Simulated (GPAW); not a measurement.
```
Core-hole calculation of the As K edge in zinc-blende (GaAs)₁₋ₓ(InAs)ₓ at x = 1
1.0
     0.00000    6.05800    6.05800
     6.05800    0.00000    6.05800
     6.05800    6.05800    0.00000
In As
8 8
Direct
  0.00000 0.00000 0.00000
  0.00000 0.00000 0.50000
  0.00000 0.50000 0.00000
  0.00000 0.50000 0.50000
  0.50000 0.00000 0.00000
  0.50000 0.00000 0.50000
  0.50000 0.50000 0.00000
  0.50000 0.50000 0.50000
  0.12500 0.12500 0.12500
  0.12500 0.12500 0.62500
  0.12500 0.62500 0.12500
  0.12500 0.62500 0.62500
  0.62500 0.12500 0.12500
  0.62500 0.12500 0.62500
  0.62500 0.62500 0.12500
  0.62500 0.62500 0.62500
# method: X-ray absorption from dipole matrix elements to empty bands, plane-wave PAW PBE (and 1 further level or step)
# program: GPAW 26.7.0
# settings of one run: absorber element As, edge K, core hole XCH, cutoff 400 eV, 3×3×3 k-mesh, smearing width 0.1 eV, charge keyword -1 e, hole distance 8.567 Å, k mesh spectrum 4×4×4, empty bands 227, core width tabulated 2.14 eV
# cost: 3 runs, 11 min in all on 4 MPI ranks of Arm Neoverse N1, shared host (the runs of this entry)
# notes: The unit cell’s mesh shows no gap over 0.35 eV. That is right for a metallic compound; for a small-gap or correlated insulator it would be the fault of the functional or of the assumed magnetic order, and the hole would be screened too well.
# absorber and edge: As K, atom 2 of the ground-state input (counted from 1)
# surroundings: 4 In at 2.62 Å (tetrahedral)
# highest intensity below 24 eV: 3.2 eV above the zero, height 1.52
```

[Logs are printed without paths, hosts, clocks, repeated set-up lines and the standing remarks that a program may print on its own settings, such as how far it seeks lower states.]

[Hosts, paths, dates, database ids (printed as entryN), source tags and the programs' standing remarks are cut or masked in the printed files.]

[Lists of maxima count a maximum above −3 eV only where it reaches 4 % of the highest in the window and stands out from its surroundings by 2 % of it (1.5 % where it reaches 55 %); shoulders and weaker maxima are passed over, and of the rest the first, up to two pre-edge ones and the few strongest are named.]
